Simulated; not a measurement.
# One crystal, many levels of theory: Ge5H (hydrogen-terminated (111) film, 10 layers), part 2 of 2

Wanted: a ladder of band gaps for Ge5H (hydrogen-terminated (111) film, 10 layers), from density functionals to G0W0.

Density functionals, hybrids and G0W0, plane waves, PAW. Known limits of the many-body steps: finite bands, screening cutoff and k mesh; no spin-orbit coupling in G0W0.

So far. Step 4 (HSE06 on the 6×6×1 mesh): Over mesh and listed points the gap is 1.001 eV, direct, at k = Γ. HSE06 against PBEsol: 1.001 − 0.300 = +0.701 eV. The runs also differ in occupations, so how much of this comes from the functional alone is not known. The program's warnings for this run: metallic iterate. Step 5 (G0W0@PBEsol, 6×6×1 mesh, 1165 empty bands, screening to …): Over 5 of 7 irreducible mesh points the G0W0 gap is 0.853 eV, direct, at k = Γ. The PBEsol gap of this run on the mesh is 0.300 eV.

In doubt: masses and optical values from hybrid runs of this build are listed as unsure, which bears on the screening that GW takes from such a start.

### 6. G0W0@HSE06, 6×6×1 mesh, 541 empty bands, screening to 45 eV, PAW set soft_1 files

This step: G0W0 on HSE06, plane waves, PAW; PAW set soft_1.

Input file input.yaml:

```yaml
crystal:
  lattice:
    - [4.000810168, 0.0, 0.0]
    - [-2.000405084, 3.4648032412, 0.0]
    - [0.0, 0.0, 57.0]
  atoms:
    - { symbol: Ge, position: [0.3333333333, 0.6666666667, 0.3788484004] }
    - { symbol: Ge, position: [0.0, 0.0, 0.3925667021] }
    - { symbol: Ge, position: [0.0, 0.0, 0.4354536141] }
    - { symbol: Ge, position: [0.6666666667, 0.3333333333, 0.4498048235] }
    - { symbol: Ge, position: [0.6666666667, 0.3333333333, 0.4928244269] }
    - { symbol: Ge, position: [0.3333333333, 0.6666666667, 0.5071755731] }
    - { symbol: Ge, position: [0.3333333333, 0.6666666667, 0.5501951765] }
    - { symbol: Ge, position: [0.0, 0.0, 0.5645463859] }
    - { symbol: Ge, position: [0.0, 0.0, 0.6074332979] }
    - { symbol: Ge, position: [0.6666666667, 0.3333333333, 0.6211515996] }
    - { symbol: H, position: [0.3333333333, 0.6666666667, 0.3516051831] }
    - { symbol: H, position: [0.6666666667, 0.3333333333, 0.6483948169] }
  periodic: [true, true, false]
kpoints:
  mp_grid: { grid: [6, 6, 1] }
hamiltonian:
  xc: hse06
  pseudopotentials: { kind: paw, paw: { folder: soft_1 } }
scf:
  occupations: { method: fixed }
gw:
  n_empty_bands: 541
  ecut_chi: 45
  qp_bands: [v4, c4]
  qp_kpoints: band_edges
  screening: { model: contour_deformation }
```

The run is started by

```sh
dft run input.yaml --threads 3 --pin off --max-ram 92160MiB --backend cuda --events-out ev --progress --plain --runs-dir out --devices 1 --max-vram 13GiB
```

Numbers of over 12 decimals in the logs are rounded to 6 here.

Log:

```text
GPUs: using 1 of 1 available (devices: 1).
[...]
GPU FFT provider: cuFFT
GPU libraries: cuBLAS 13.8.2, cuFFT 12.4.0, cuSOLVER 12.3.4
Crystal: 12 atoms, lattice volume = 790.135 Å³
Basis set: ecut = 420 eV, 15563 PW (Γ)
Bands: 86, of which v1, the nominal top of the filled ones, is band 71 counted from 1 (70 counted from 0)
Symmetry: 12 space group operations
[...]
k-points: 7 of 36
[...]
0    74     -3.2396   -10.8889    -2.9932   -14.4884  0.7802    -2.6239    -2.6334  root
     0    75     -3.1121   -10.6689    -3.0687   -14.2852  0.7795    -2.5572    -2.5646  root
[...]
6    72     -2.0190    -7.3932    -3.4568   -11.0270  0.7795    -1.8413    -1.8420  root
     6    73     -2.0190    -7.3932    -3.4568   -11.0270  0.7795    -1.8413    -1.8420  root
     6    74     -1.9547    -7.4150    -3.4636   -11.0687  0.7790    -1.7640    -1.7647  root
     6    75     -0.8847    -7.6467    -3.6700   -11.6187  0.7649    -0.5795    -0.5827  root
[key lines of the parts left out:]
Free energy (F): -42989.956149 eV
Fermi energy:    -4.626159 eV
```

Elapsed: 5.1 min, on 1 × NVIDIA H100 80GB HBM3 (shared by 6 runs) with 3 threads of AMD EPYC 7R13 (Zen 3), shared host; peak memory 4.4 GiB.

Numbers from this step:

| Quantity | Value |
| --- | --- |
| bands summed | 612 |
| plane waves in the screening matrix | 531 |
| G0W0 gap over the corrected points | 1.276 eV |
| k of the valence top | 0, 0, 0 |
| k of the conduction bottom | 0, 0, 0 |
| starting gap on the mesh | 1.001 eV |
| Z at the valence top | 0.7792 |
| Z at the conduction bottom | 0.7820 |
| least direct G0W0 gap over the corrected points | 1.276 eV |

Over 5 of 7 irreducible mesh points the G0W0 gap is 1.276 eV, direct, at k = Γ. The HSE06 gap of this run on the mesh is 1.001 eV. The two states that bound the G0W0 gap lie that far apart at the start, so the correction of the gap is 1.276 − 1.001 = +0.275 eV. G0W0@HSE06 against G0W0@PBEsol with 1236 bands: 1.276 − 0.853 = +0.423 eV. The runs also differ in empty bands (1165 and 541) and screening cutoff (eV) (75.0 and 45), so how much of this comes from the start alone is not known. The program's warnings for this run: metallic iterate.

### 7. The ladder

Each gap is the least one over the points named; times are wall times on shared hosts, not benchmarks. A G0W0 time includes the run's own self-consistent start. Runs with listed points see these and the mesh alone, so an edge that moves elsewhere is missed. Rows marked * are further runs, not shown as steps, whose inputs differ from the G0W0 step on the same start in the columns given; solver thresholds can differ too. Rows marked ? have an edge level that the program doubts.

| level | mesh | files, cutoff | bands summed, screening | points | gap (eV) | valence top | conduction bottom | least direct gap (eV) | time |
| --- | --- | --- | --- | --- | --- | --- | --- | --- | --- |
| PBEsol | 6×6×1 | soft_1 PAW, 420 eV | - | mesh and path | 0.300 | Γ | Γ | 0.300 | 15 s |
| PBEsol+SOC | 6×6×1 | soft_1 PAW, 420 eV | - | mesh and listed points | 0.203 | Γ | Γ | 0.203 | 14 s |
| HSE06 | 6×6×1 | soft_1 PAW, 420 eV | - | mesh and listed points | 1.001 | Γ | Γ | 1.001 | 2 min |
| G0W0@PBEsol*? | 6×6×1 | soft_1 PAW, 420 eV | 542, 41 eV | 5 of 7 irreducible mesh points | 0.748 | Γ | Γ | 0.748 | 38 s |
| G0W0@PBEsol | 6×6×1 | soft_1 PAW, 420 eV | 1236, 75 eV | 5 of 7 irreducible mesh points | 0.853 | Γ | Γ | 0.853 | 3 min |
| G0W0@HSE06 | 6×6×1 | soft_1 PAW, 420 eV | 612, 45 eV | 5 of 7 irreducible mesh points | 1.276 | Γ | Γ | 1.276 | 5.1 min |

### 8. Outcome

| Quantity | Value |
| --- | --- |
| PBEsol, over mesh and path | 0.300 eV |
| PBEsol+SOC, over mesh and listed points | 0.203 eV |
| HSE06, over mesh and listed points | 1.001 eV |
| G0W0@PBEsol (1236 bands, 6×6×1), over 5 of 7 irreducible mesh points | 0.853 eV |
| G0W0@HSE06, over 5 of 7 irreducible mesh points | 1.276 eV |
| known limits | finite bands, screening cutoff and k mesh; no spin-orbit coupling in G0W0 |

In words: The rows run from 0.203 eV (PBEsol+SOC) to 1.276 eV (G0W0@HSE06). They differ in bands and screening cutoff of G0W0 and the points over which the gap was sought as well as in level, so only pairs that share these are like for like. PBEsol+SOC against PBEsol: 0.203 − 0.300 = −0.097 eV, with the same mesh, set of files (read in its fully relativistic form for the spin-orbit run) and cutoff, and both edges at the same k points. The spin-orbit run sees mesh and listed points alone, so its gap is an upper bound: the coupling can move an edge off these points, and the change over the zone, its sign included where it is small, is not known. G0W0@PBEsol (1236 bands, 6×6×1) moves the gap of its own start on the mesh by 0.853 − 0.300 = +0.553 eV, between the same two levels. Both edges that PBEsol shows over mesh and path lie at k points where levels were corrected. Levels at other points were not corrected, so a lower G0W0 gap elsewhere in the zone is not ruled out. G0W0@HSE06 moves the gap of its own start on the mesh by 1.276 − 1.001 = +0.275 eV, between the same two levels. Both edges that HSE06 shows over mesh and listed points lie at k points where levels were corrected. Levels at other points were not corrected, so a lower G0W0 gap elsewhere in the zone is not ruled out. What spin-orbit coupling does to the G0W0 levels was not computed, so no sum with the G0W0 gap is formed. For G0W0@PBEsol: from 542 bands and 41 eV to 1236 bands and 75 eV the gap moves by 0.853 − 0.748 = +0.105 eV; bands and screening cutoff rise together, so their parts are not told apart. Two runs can't test a law of convergence, so the limit is not known. The other G0W0 rows are shown at one basis each (612 bands), so their distance from the limit is not known here. For G0W0@PBEsol (1236 bands, 6×6×1): the program's warnings for this run: eigensolver not converged. The program marks 1 of the 40 corrected levels as in doubt (Σc rises), neither edge state among them. For G0W0@HSE06: the program's warnings for this run: metallic iterate. The G0W0 runs are scalar-relativistic. No pair of G0W0 runs that differ in the mesh alone is shown (6×6×1 is a supercell whose nearest images lie 24 Å apart), so the error from the mesh is not known here. G0W0 is shown with one set of atomic data (soft_1 PAW), so the error from the files is not known here.

[Paths, hosts, dates, memory and timing lines, banners, echoed tables and standing remarks are left out of the program output.]

[Logs are printed without paths, hosts, clocks, repeated set-up lines and the standing remarks that a program may print on its own settings, such as how far it seeks lower states.]

[Runs of the session that timed out or met a known fault of the program may be left out.]

[Cells called generated may have been cut or substituted from an entry of the Crystallography Open Database or the Materials Project.]

[Hosts, paths, dates, database ids (printed as entryN), source tags and the programs' standing remarks are cut or masked in the printed files.]
